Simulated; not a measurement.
## Is Pb(111) film of 5 layers a stable metal?

Question: is the lattice of Pb(111) film of 5 layers stable, and if so, what are its coupling constant and resistivity?

Program: an electronic-structure code. Level of theory: DFT PBE, scalar-relativistic, plane waves, PAW; PAW set soft_1. Results are calculated unless marked as measured.

## (1) The structure

The cell holds 5 atoms: 5 Pb. Its edges and angles: a = 3.500 Å, b = 3.500 Å, c = 22.432 Å, α = 90.0°, β = 90.0°, γ = 120.0°. It derives from Pb. Vacuum lies along c.

As a file:

```cif
data_structure
_symmetry_space_group_name_H-M 'P 1'
_symmetry_Int_Tables_number 1
_cell_length_a 3.5002
_cell_length_b 3.5002
_cell_length_c 22.4315
_cell_angle_alpha 90.000
_cell_angle_beta 90.000
_cell_angle_gamma 120.000
_cell_volume 238.00
loop_
_atom_site_label
_atom_site_type_symbol
_atom_site_fract_x
_atom_site_fract_y
_atom_site_fract_z
_atom_site_occupancy
Pb1 Pb 0.00000 0.00000 0.24519 1
Pb2 Pb 0.33333 0.66667 0.37260 1
Pb3 Pb 0.66667 0.33333 0.50000 1
Pb4 Pb 0.00000 0.00000 0.62740 1
Pb5 Pb 0.33333 0.66667 0.75481 1
```

## (2) Relaxing cell and atoms

Lattice constant and positions set the bands and the force constants, so the cell is relaxed first.

File input.yaml:

```yaml
crystal:
  lattice:
    - [3.50018, 0.0, 0.0]
    - [-1.75009, 3.03124, 0.0]
    - [0.0, 0.0, 22.43154]
  atoms:
    - { symbol: Pb, position: [0.0, 0.0, 0.24519053] }
    - { symbol: Pb, position: [0.33333333, 0.66666667, 0.37259526] }
    - { symbol: Pb, position: [0.66666667, 0.33333333, 0.5] }
    - { symbol: Pb, position: [0.0, 0.0, 0.62740474] }
    - { symbol: Pb, position: [0.33333333, 0.66666667, 0.75480947] }
  periodic: [true, true, false]
kpoints:
  mp_grid: { grid: [9, 9, 1] }
hamiltonian:
  xc: pbe
  pseudopotentials: { kind: paw, paw: { folder: soft_1 } }
scf:
  occupations: { method: gaussian, width: 0.1 }
output:
  forces: true
  stress: true
  eigenvalues: true
  write_density: true
  write_potential: true
  elf: true
  volumetric_format: npy
relax:
  adjacent_minimum: "off"
  f_tol: 0.005
  max_steps: 80
  cell: { stress_2d_tol: 0.02 }
```

Command:

```sh
dft run input.yaml --threads 8 --pin off --max-ram 20480MiB --backend cpu --events-out ev --progress --plain --runs-dir out
```

Numbers of over 12 decimals in the logs are rounded to 6 here.

What it wrote:

```text
Warning: crystal.periodic: the lattice vector that does not repeat stood 0.000° off the slab's normal, 22.432 Å along it as the deck builds it. The run solves the slab on a vector along the normal, 46.663 Å long, with every atom where it was (on the deck's vector they left 11.00 Å outside them, and the widest stretch free of ions among them is 2.86 Å). A fractional position that the run reports is one of the run's ce [...]
crystal.periodic: the lattice vector that does not repeat stood 0.000° off the slab's normal, 22.432 Å along it as the deck builds it. The run solves the slab on a vector along the normal, 46.663 Å long, with every atom where it was (on the deck's vector they left 11.00 Å outside them, and the widest stretch free of ions among them is 2.86 Å). A fractional position that the run reports is one of the run's cell, which [...]
Engine: dft, aarch64-unknown-linux-gnu
Pseudopotentials: kind: paw
Pseudopotential: Pb, paw, valence charge 14, recommended cutoff 420 eV (normal), soft_1/Pb.paw
Functional definition: PBE
  parameter kappa = 0.804
  parameter beta = 0.066725
  exchange = pbe_x(kappa = kappa, mu = beta*pi^2/3)
  correlation = pbe_c(beta = beta)
Crystal: 5 atoms, lattice volume = 495.090 Å³
Basis set: ecut = 420 eV, 9617 PW (Γ), exchange–correlation on 48×48×640 points (8 copies of the dense FFT grid, shifted against one another)
Bands: 42, of which v1, the nominal top of the filled ones, is band 35 counted from 1 (34 counted from 0)
Symmetry: 12 space group operations
Space group: P-3m1 (ITA 164), of the structure as read, at distance tolerance 7.9e-5 Å
k-points: 12 of 81
Non-local potential: Pb, projectors of the file, l = 0: 2, l = 1: 2, l = 2: 2, l = 3: 1
PAW form: soft (Blöchl's): semilocal exchange-correlation on the pseudo side does not see the compensation charge
PAW one-centre angular grid: Pb, 590 points (default); XC on 64 Gauss nodes
Initial density: superposition of atomic densities (neutral atoms: chi_scale 0, normalization atom)
Initial wavefunctions: pseudopotential atomic-orbital guess
Functional: x = pbe(κ = 0.804, μ = 0.219515), c = pbe(β = 0.066725)
iter 1 solved again at ethr=1.39e-3 eV; its pass at ethr=3.10e-3 eV (dr2=9.71e-1 eV) is discarded
SCF iter   1: F=—  HF=-59543.899265 eV  |F-HF|=—  |Δ(HF+E_count)|=         —  Δρ=5.04e-3  dr2=1.01e0  ethr=1.39e-3  ⟨swp⟩=1.2  Hψ=3580  notcnv=0
preconditioner: auto → LDOS  [metal: Δε(μ)=0.033 eV  Ē_g=15.707 eV  σ=0.100 eV  W_gap=0.18  n_scr=28 (ndim 8)  ℏωp=14.0 eV  f_vac=0.655  D(μ)=4.08/eV (n_scr^D=18)  β→1.0]
SCF iter   2: F=—  HF=-59543.772726 eV  |F-HF|=—  |Δ(HF+E_count)|=   1.27e-1  Δρ=2.96e-3  dr2=1.11e-1  ethr=1.39e-3  ⟨swp⟩=4.2  Hψ=1149  notcnv=0  defer=4
SCF iter   3: F=—  HF=-59543.773488 eV  |F-HF|=—  |Δ(HF+E_count)|=   7.62e-4  Δρ=2.19e-3  dr2=4.37e-2  ethr=1.59e-4  ⟨swp⟩=3.2  Hψ=1280  notcnv=0  defer=7
SCF iter   4: F=—  HF=-59543.760082 eV  |F-HF|=—  |Δ(HF+E_count)|=   1.34e-2  Δρ=2.69e-4  dr2=1.27e-3  ethr=6.24e-5  ⟨swp⟩=3.0  Hψ=1243  notcnv=0  defer=9
SCF iter   5: F=—  HF=-59543.759926 eV  |F-HF|=—  |Δ(HF+E_count)|=   1.55e-4  Δρ=1.55e-4  dr2=3.07e-4  ethr=1.81e-6  ⟨swp⟩=3.2  Hψ=1101  notcnv=0  defer=9
SCF iter   6: F=—  HF=-59543.759875 eV  |F-HF|=—  |Δ(HF+E_count)|=   5.14e-5  Δρ=4.90e-5  dr2=1.45e-5  ethr=4.39e-7  ⟨swp⟩=3.0  Hψ=1054  notcnv=0  defer=9
SCF iter   7: F=—  HF=-59543.759942 eV  |F-HF|=—  |Δ(HF+E_count)|=   6.69e-5  Δρ=9.61e-6  dr2=5.10e-7  ethr=2.07e-8  ⟨swp⟩=3.5  Hψ=1216  notcnv=0  defer=10
iter 8 did not close the SCF: its close was put off until two iterations running show no level that it waits for move by more than its bar (scf_convergence_deferred on its scf_iter line)
SCF iter   8: F=-59543.759943 eV  HF=-59543.759943 eV  |F-HF|=1.06e-8  |Δ(HF+E_count)|=   7.19e-7  Δρ=2.36e-6  dr2=4.28e-8  ethr=1.43e-10  ⟨swp⟩=23.7  Hψ=6223  notcnv=0
iter 9 did not close the SCF: its close was put off until two iterations running show no level that it waits for move by more than its bar (scf_convergence_deferred on its scf_iter line)
SCF iter   9: F=-59543.759943 eV  HF=-59543.759943 eV  |F-HF|=2.59e-9  |Δ(HF+E_count)|=   2.90e-8  Δρ=7.84e-7  dr2=1.26e-8  ethr=6.11e-11  ⟨swp⟩=11.7  Hψ=4627  notcnv=0
SCF iter  10: F=-59543.759943 eV  HF=-59543.759943 eV  |F-HF|=1.28e-9  |Δ(HF+E_count)|=   6.07e-9  Δρ=1.90e-7  dr2=5.22e-10  ethr=1.80e-11  ⟨swp⟩=10.8  Hψ=4391  notcnv=0
SCF 1 converged in 10 iterations: F = -59543.759943 eV  dr2 = 5.22e-10
  greatest PAW one-centre occupation: 0.979 electrons in one spin orbital (limit 2), on the Pb atom at site 4 (counted from 0), in its partial waves of l = 2
relax step   1: F+E_penalty+E_count = -59543.75994274 eV  Δ(F+E_penalty+E_count) = +0.000e0 eV  max|allowed force component| = 3.297e-1 eV/Å  Δτ_max = 0.0000 Å  P = +1.510 N/m  Ω = 495.090 Å³  fix = [c, alpha, beta]  reactions: c +0.000 N/m  (10 SCF iters, dr2 threshold 1.00e-7 eV, accepted)
Crystal: 5 atoms, lattice volume = 501.969 Å³
Basis set: ecut = 420 eV, 9761 PW (Γ), exchange–correlation on 48×48×640 points (8 copies of the dense FFT grid, shifted against one another)
Initial density: handed on by an earlier stage of this run
Initial wavefunctions: those handed on with the density
iter 1 solved again at ethr=1.22e-4 eV; its pass at ethr=3.10e-3 eV (dr2=8.51e-2 eV) is discarded
SCF iter   1: F=—  HF=-59543.812208 eV  |F-HF|=—  |Δ(HF+E_count)|=         —  Δρ=1.34e-3  dr2=8.25e-2  ethr=1.22e-4  ⟨swp⟩=2.6  Hψ=3355  notcnv=0
preconditioner: auto → LDOS  [insulator: Δε(μ)=0.115 eV  Ē_g=15.752 eV  σ=0.100 eV  W_gap=0.57  n_scr=28 (ndim 8)  ℏωp=13.9 eV  f_vac=0.657  D(μ)=3.16/eV (n_scr^D=14)  ε∞_Penn≈1.8  β→1.0]
SCF iter   2: F=—  HF=-59543.807678 eV  |F-HF|=—  |Δ(HF+E_count)|=   4.53e-3  Δρ=3.93e-4  dr2=1.05e-2  ethr=1.18e-4  ⟨swp⟩=2.2  Hψ=768  notcnv=0
SCF iter   3: F=—  HF=-59543.807153 eV  |F-HF|=—  |Δ(HF+E_count)|=   5.25e-4  Δρ=3.05e-4  dr2=1.09e-3  ethr=1.50e-5  ⟨swp⟩=3.2  Hψ=929  notcnv=0
SCF iter   4: F=—  HF=-59543.806920 eV  |F-HF|=—  |Δ(HF+E_count)|=   2.33e-4  Δρ=3.92e-5  dr2=1.98e-5  ethr=1.56e-6  ⟨swp⟩=3.1  Hψ=993  notcnv=0
SCF iter   5: F=—  HF=-59543.806983 eV  |F-HF|=—  |Δ(HF+E_count)|=   6.37e-5  Δρ=1.69e-5  dr2=1.85e-6  ethr=2.82e-8  ⟨swp⟩=3.3  Hψ=1161  notcnv=0
iter 6 did not close the SCF: its close was put off until two iterations running show no level that it waits for move by more than its bar (scf_convergence_deferred on its scf_iter line)
SCF iter   6: F=-59543.806983 eV  HF=-59543.806983 eV  |F-HF|=1.70e-7  |Δ(HF+E_count)|=   1.52e-7  Δρ=4.93e-6  dr2=4.19e-7  ethr=7.14e-10  ⟨swp⟩=23.9  Hψ=6271  notcnv=0
[...]
SCF iter   3: F=—  HF=-59543.808045 eV  |F-HF|=—  |Δ(HF+E_count)|=   4.79e-5  Δρ=2.08e-5  dr2=7.33e-6  ethr=4.56e-8  ⟨swp⟩=3.4  Hψ=1040  notcnv=0
SCF iter   4: F=—  HF=-59543.808045 eV  |F-HF|=—  |Δ(HF+E_count)|=   7.06e-7  Δρ=7.35e-6  dr2=3.28e-7  ethr=1.05e-8  ⟨swp⟩=3.3  Hψ=1147  notcnv=0
SCF iter   5: F=-59543.808045 eV  HF=-59543.808045 eV  |F-HF|=2.20e-8  |Δ(HF+E_count)|=   1.22e-8  Δρ=1.99e-6  dr2=6.54e-8  ethr=1.48e-10  ⟨swp⟩=22.8  Hψ=5909  notcnv=0
SCF 3 converged in 5 iterations: F = -59543.808045 eV  dr2 = 6.54e-8
  greatest PAW one-centre occupation: 0.978 electrons in one spin orbital (limit 2), on the Pb atom at site 2 (counted from 0), in its partial waves of l = 2
relax step   3: F+E_penalty+E_count = -59543.80804454 eV  Δ(F+E_penalty+E_count) = -1.061e-3 eV  max|allowed force component| = 3.797e-3 eV/Å  Δτ_max = 0.0224 Å  P = +0.118 N/m  Ω = 502.653 Å³  energy of the carried Pulay correction = -4.407e-4 eV  fix = [c, alpha, beta]  reactions: c +0.000 N/m  (5 SCF iters, dr2 threshold 1.04e-7 eV, accepted)
[...]
relax step   4: F+E_penalty+E_count = -59543.80810149 eV  Δ(F+E_penalty+E_count) = -5.695e-5 eV  max|allowed force component| = 3.515e-3 eV/Å  Δτ_max = 0.0046 Å  P = +0.052 N/m  Ω = 503.367 Å³  energy of the carried Pulay correction = -4.817e-4 eV  fix = [c, alpha, beta]  reactions: c +0.000 N/m  (6 SCF iters, dr2 threshold 7.63e-9 eV, accepted)
[...]
relax step   5: F+E_penalty+E_count = -59543.80810852 eV  Δ(F+E_penalty+E_count) = -7.033e-6 eV  max|allowed force component| = 7.491e-4 eV/Å  Δτ_max = 0.0080 Å  P = -0.004 N/m  Ω = 504.181 Å³  energy of the carried Pulay correction = -5.284e-4 eV  fix = [c, alpha, beta]  reactions: c -0.000 N/m  (7 SCF iters, dr2 threshold 1.45e-9 eV, accepted)
Initial wavefunctions: pseudopotential atomic-orbital guess (no wavefunctions were taken with the density)
iter 1 solved again at ethr=4.20e-7 eV; its pass at ethr=3.10e-3 eV (dr2=2.94e-4 eV) is discarded
SCF iter   1: F=—  HF=-59543.808419 eV  |F-HF|=—  |Δ(HF+E_count)|=         —  Δρ=2.37e-5  dr2=3.98e-7  ethr=4.20e-7  ⟨swp⟩=5.7  Hψ=5062  notcnv=0
eigensolver tolerance schedule: the retry pair's looser diagonalisation over-reported the residual by 737.53 of it (diagonalisation noise at 0.11 of the residual, at the tolerance the schedule requests for it); recorded, not acted on — ethr = c·dr2/N_el stays at c = 1.0e-1
preconditioner: auto → LDOS  [insulator: Δε(μ)=0.116 eV  Ē_g=15.752 eV  σ=0.100 eV  W_gap=0.58  n_scr=28 (ndim 8)  ℏωp=13.8 eV  f_vac=0.660  D(μ)=3.73/eV (n_scr^D=16)  ε∞_Penn≈1.8  β→1.0]
SCF iter   2: F=—  HF=-59543.808646 eV  |F-HF|=—  |Δ(HF+E_count)|=   2.27e-4  Δρ=6.63e-6  dr2=1.66e-7  ethr=5.69e-10  ⟨swp⟩=4.3  Hψ=1552  notcnv=0
SCF iter   3: F=—  HF=-59543.808644 eV  |F-HF|=—  |Δ(HF+E_count)|=   1.84e-6  Δρ=1.20e-6  dr2=2.72e-9  ethr=2.37e-10  ⟨swp⟩=2.6  Hψ=941  notcnv=0
SCF iter   4: F=—  HF=-59543.808646 eV  |F-HF|=—  |Δ(HF+E_count)|=   1.69e-6  Δρ=1.44e-7  dr2=1.01e-10  ethr=3.89e-12  ⟨swp⟩=4.2  Hψ=1458  notcnv=0
SCF iter   5: F=—  HF=-59543.808646 eV  |F-HF|=—  |Δ(HF+E_count)|=   7.59e-8  Δρ=2.29e-8  dr2=9.78e-12  ethr=1.00e-12  ⟨swp⟩=1.7  Hψ=540  notcnv=0
SCF iter   6: F=—  HF=-59543.808646 eV  |F-HF|=—  |Δ(HF+E_count)|=   3.97e-9  Δρ=1.59e-8  dr2=2.12e-12  ethr=1.00e-12  ⟨swp⟩=14.9  Hψ=3542  notcnv=0
SCF iter   7: F=-59543.808646 eV  HF=-59543.808646 eV  |F-HF|=3.35e-10  |Δ(HF+E_count)|=  7.28e-11  Δρ=5.46e-9  dr2=1.25e-13  ethr=1.00e-12  ⟨swp⟩=6.6  Hψ=2371  notcnv=0
SCF 6 converged in 7 iterations: F = -59543.808646 eV  dr2 = 1.25e-13
relax step   6: F+E_penalty+E_count = -59543.80864614 eV  Δ(F+E_penalty+E_count) = -5.376e-4 eV  max|allowed force component| = 7.394e-4 eV/Å  Δτ_max = 0.0000 Å  P = -0.004 N/m  Ω = 504.181 Å³  fix = [c, alpha, beta]  reactions: c -0.000 N/m  stress off target by 4.20e-3 N/m on what of the cell is left free  SCF on the basis re-selected at this cell (its energy is not comparable with the rows above)  (7 SCF iters)
basis re-selected at this cell: Δ(F+E_penalty+E_count) = -5.376e-4 eV, ΔP = +0.000 N/m vs the last step (what re-selecting the basis moved, of the pressure what is left beyond the Pulay correction that the steps carried, after the strain that the cell walked since its last selection, with what the two solves' SCF thresholds leave and, on support functions, any second-order correction that the steps lacked; it is no m [...]
WARN: The input density's exchange-correlation potential varies sharply where the density is thin. Do not read a vacuum level from v_tot or v_xc, or from such a field of the output density. On a cell that repeats whose density bears no net charge and no dipole along the vacuum's axis use v_es (v_loc + v_h of the components); under efield.dipole_correction with no amplitude use v_es + v_field, which holds any external [...]
SCF converged after 7 iterations
Free energy (F): -59543.808646 eV
Harris-Foulkes:  -59543.808646 eV  (|F-HF|=3.35e-10)
Internal energy: -59543.789988 eV  (E = F + TS)
E sigma→0 (E₀):  -59543.799317 eV
Entropy (-TS):   -0.018658 eV (-3.732 meV/atom)
Fermi energy:    -3.717865 eV
--- Per-component energies (eV) ---
  E_band       = -1215.760087
  E_kinetic    = 1463.205731
  E_local      = -288323.980989  (includes V_loc(G=0)·N_el)
  E_nonlocal   = 1525.655677
  E_hartree    = 143077.445305
  E_xc         = -1027.442236
  E_vxc        = -687.745866  (∫ρ·V_xc dr)
  E_paw        = -51965.509609  (= ΣΔE_a)
  E_vpaw       = -1347.785257  (= ΣTr[D̂ρ^β])
  E_aug_tail   = -0.000038  (compensation charges beyond the density's cutoff)
  E_ewald      = 135706.836172
  E_smearing   = -0.018658  (= −TS)
  E_closure    = 0.000000  (closes the sum)
  Σ components = -59543.808646   (vs F -59543.808646, Δ=0.00e0)
--- Forces (eV/Å), atoms counted from 1 ---
  atom   1  Pb    -0.00000000    -0.00000000     0.00058312
  atom   2  Pb     0.00000000     0.00000000     0.00073935
  atom   3  Pb    -0.00000000    -0.00000000     0.00000000
  atom   4  Pb     0.00000000    -0.00000000    -0.00073935
  atom   5  Pb    -0.00000000     0.00000000    -0.00058312
  max |Σ_I F_I| component: 9.25e-18 eV/Å
--- 2D stress c σ (N/m, compression-positive) ---
       -0.004202       0.000000       0.000000
       -0.000000      -0.004202       0.000000
        0.000000       0.000000      -0.000000
  P = ½ c Tr σ = -0.0042 N/m
--- Band table (eV; the first three rows and the last of 12) ---
  k-point 0: bands = [... 31 lower, -5.9429, -3.9356, -1.8121 (-1.8121°), -0.5924 (-0.5968°), -0.0275 (-0.0931°), 0.5276, 1.0504, 1.5741, ... 3 higher]
  k-point 1: bands = [... 31 lower, -5.7410, -3.7922, -1.7403 (-1.7403°), -0.4611 (-0.4641°), -0.2361 (-0.2362°), -0.0379 (-0.0518°), 0.2602 (0.1952°?), 0.4860, ... 3 higher]
  k-point 2: bands = [... 31 lower, -5.2081, -3.8041, -3.0550, -2.7607, -2.2181, -1.3733, -1.0738 (-1.0738°), -0.5298 (-0.5299°), ... 3 higher]
  k-point 11: bands = [... 31 lower, -6.0463, -6.0463, -5.8177, -5.3199, -5.3199, -4.5337, -4.4557, -4.4557, ... 3 higher]
  ° read free of the cell's end (the report's vacuum.weakly_bound_levels)
  °? not known for the slab's own: over its row's bound_up_to_ev there, or no deeper under its free states than its continued_xc_part_ev in size
--- Relaxed structure (5 steps of the walk, 5 accepted, 1 SCFs on fresh bases) ---
  F+E_penalty+E_count = -59543.80864614 eV   max|allowed force component| = 7.394e-4 eV/Å   (the final SCF, on the basis selected at the relaxed cell)
  cell:  # Å, volume = 504.1806 Å³
    - [3.532166, 0.0, 0]
    - [-1.766083, 3.058945, 0]
    - [0, 0, 46.663075]
  atoms:
    - { symbol: Pb, position: [1.962635693111383e-17, -1.4802971952162203e-18, 0.117129] }
    - { symbol: Pb, position: [0.333333, 0.666667, 0.176113] }
    - { symbol: Pb, position: [0.666667, 0.333333, 0.240356] }
    - { symbol: Pb, position: [2.3312792766407445e-17, -1.4802971952162155e-18, 0.304600] }
    - { symbol: Pb, position: [0.333333, 0.666667, 0.363584] }
```

Elapsed: 20 s, on 8 threads of Arm Neoverse V1, shared host; peak memory 1.3 GiB; 2.5 min of CPU time.

Step by step:

| step | energy less that of the first step (eV) | largest force component (eV/Å) | volume (Å³) |
| --- | --- | --- | --- |
| 1 | 0.0000 | 0.3297 | 495.09 |
| 2 | -0.0470 | 0.0407 | 501.97 |
| 3 | -0.0481 | 0.0038 | 502.65 |
| 4 | -0.0482 | 0.0035 | 503.37 |
| 5 | -0.0482 | 0.0007 | 504.18 |
| 6* | -0.0487 | 0.0007 | 504.18 |

Relaxation steps marked * repeat the geometry before them on a plane-wave basis chosen anew for their cell, so energy and pressure can jump there.

The run keeps the 12 symmetry operations that it works with, so distortions that break them were not tested.

| cell as run | before | after | change |
| --- | --- | --- | --- |
| a (Å) | 3.500 | 3.532 | +0.9 % |
| b (Å) | 3.500 | 3.532 | +0.9 % |

The atoms that moved most (Å, along periodic axes as changes of fractional coordinates times the final cell, across vacuum about the mean position):

| atom | dx | dy | dz | length |
| --- | --- | --- | --- | --- |
| Pb2 | 0.000 | 0.000 | -0.140 | 0.140 |
| Pb4 | 0.000 | 0.000 | 0.140 | 0.140 |
| Pb5 | 0.000 | 0.000 | 0.034 | 0.034 |
| Pb1 | 0.000 | 0.000 | -0.034 | 0.034 |

The relaxed structure:

```xyz
5
Lattice="3.5322 0.0000 0.0000 -1.7661 3.0589 0.0000 0.0000 0.0000 46.6631" Properties=species:S:1:pos:R:3
Pb    0.0000    0.0000    5.4656
Pb    0.0000    2.0393    8.2180
Pb    1.7661    1.0196   11.2158
Pb    0.0000    0.0000   14.2136
Pb    0.0000    2.0393   16.9660
```

Numbers from this step:

* metallic on mesh: yes
* gap on the k-mesh: 0 eV

Electrostatic potential energy in the ca plane at fractional y = 0.667, with atoms of Pb within 0.2 Å of it. With pseudopotentials it is smooth inside the atoms' cores, unlike the true potential.

Ten even steps from '0' (-45 eV) to '9' (0 eV), each cell a mean:
```
78999999999987667899986678999999999999999999
78999999999987667899876578999999999999999999
78999888899998778899987788999888899999999999
89998523689999888999998889987423689999999999
99985000168999999999999999984000169999999999
99983011048999999999999999972010058999999999
99983000048999999999999999972000058999999999
99986200379999999999999999986100479999999999
88998766789998888999988889998766899999999999
```
Columns run along c (16.0 Å, from fractional 0.13 to 0.47 of the cell; values clipped at the 3rd and 97th percentile), rows up along a (3.5 Å). Atoms in or near the plane, at fractional coordinates: Pb at (0.18, 0.33), Pb at (0.36, 0.33).

Valence density in the ca plane at fractional y = 0.667, with atoms of Pb within 0.2 Å of it. It is the smooth field of the valence electrons, not physical close to the nuclei.

Values in e/Å³, 5 rows by 16 columns, each cell a mean:
```
0.3 0.1 0.1 0.1 0.2 0.5 0.2 0.2 0.5 0.2 0.1 0.1 0.0 0.0 0.0 0.0
0.2 0.2 0.4 0.2 0.1 0.3 0.1 0.1 0.3 0.1 0.2 0.4 0.1 0.0 0.0 0.0
0.1 0.7 3.7 0.8 0.1 0.1 0.1 0.1 0.1 0.1 1.8 3.1 0.2 0.0 0.0 0.0
0.1 1.0 5.5 1.1 0.1 0.1 0.1 0.1 0.1 0.1 2.6 4.6 0.3 0.0 0.0 0.0
0.2 0.3 1.1 0.3 0.1 0.2 0.1 0.1 0.2 0.1 0.6 1.0 0.1 0.0 0.0 0.0
```
Columns run along c (16.0 Å, from fractional 0.13 to 0.47 of the cell), rows up along a (3.5 Å). Atoms in or near the plane, at fractional coordinates: Pb at (0.18, 0.33), Pb at (0.36, 0.33).

ELF in the ca plane at fractional y = 0.667, with atoms of Pb within 0.2 Å of it. It is the smooth field of the valence electrons, not physical close to the nuclei.

Ten even steps from '0' (0.00) to '9' (0.46), each cell a mean:
```
76545555543467887644678876544566654210000000
86544444433467888644688886544455443210000000
76545677654467887644677876545677775310000000
65557899875446666533466665557899998631000000
54568734887444544322334555568634999852000000
44578400597533443222223455678300699952100000
44578501697544443322233455678401899852100000
55567978986445555432345655568878999742000000
66556788764456777543577776556788887421000000
```
Columns run along c (16.0 Å, from fractional 0.13 to 0.47 of the cell), rows up along a (3.5 Å). Atoms in or near the plane, at fractional coordinates: Pb at (0.18, 0.33), Pb at (0.36, 0.33).

The relaxation ends with a largest force component of 7.4e-4 eV/Å.

(Continued in part 2 of 3.)

[Logs are printed without paths, hosts, clocks, repeated set-up lines and the standing remarks that a program may print on its own settings, such as how far it seeks lower states.]

[Hosts, paths, dates, database ids (printed as entryN), source tags and the programs' standing remarks are cut or masked in the printed files.]
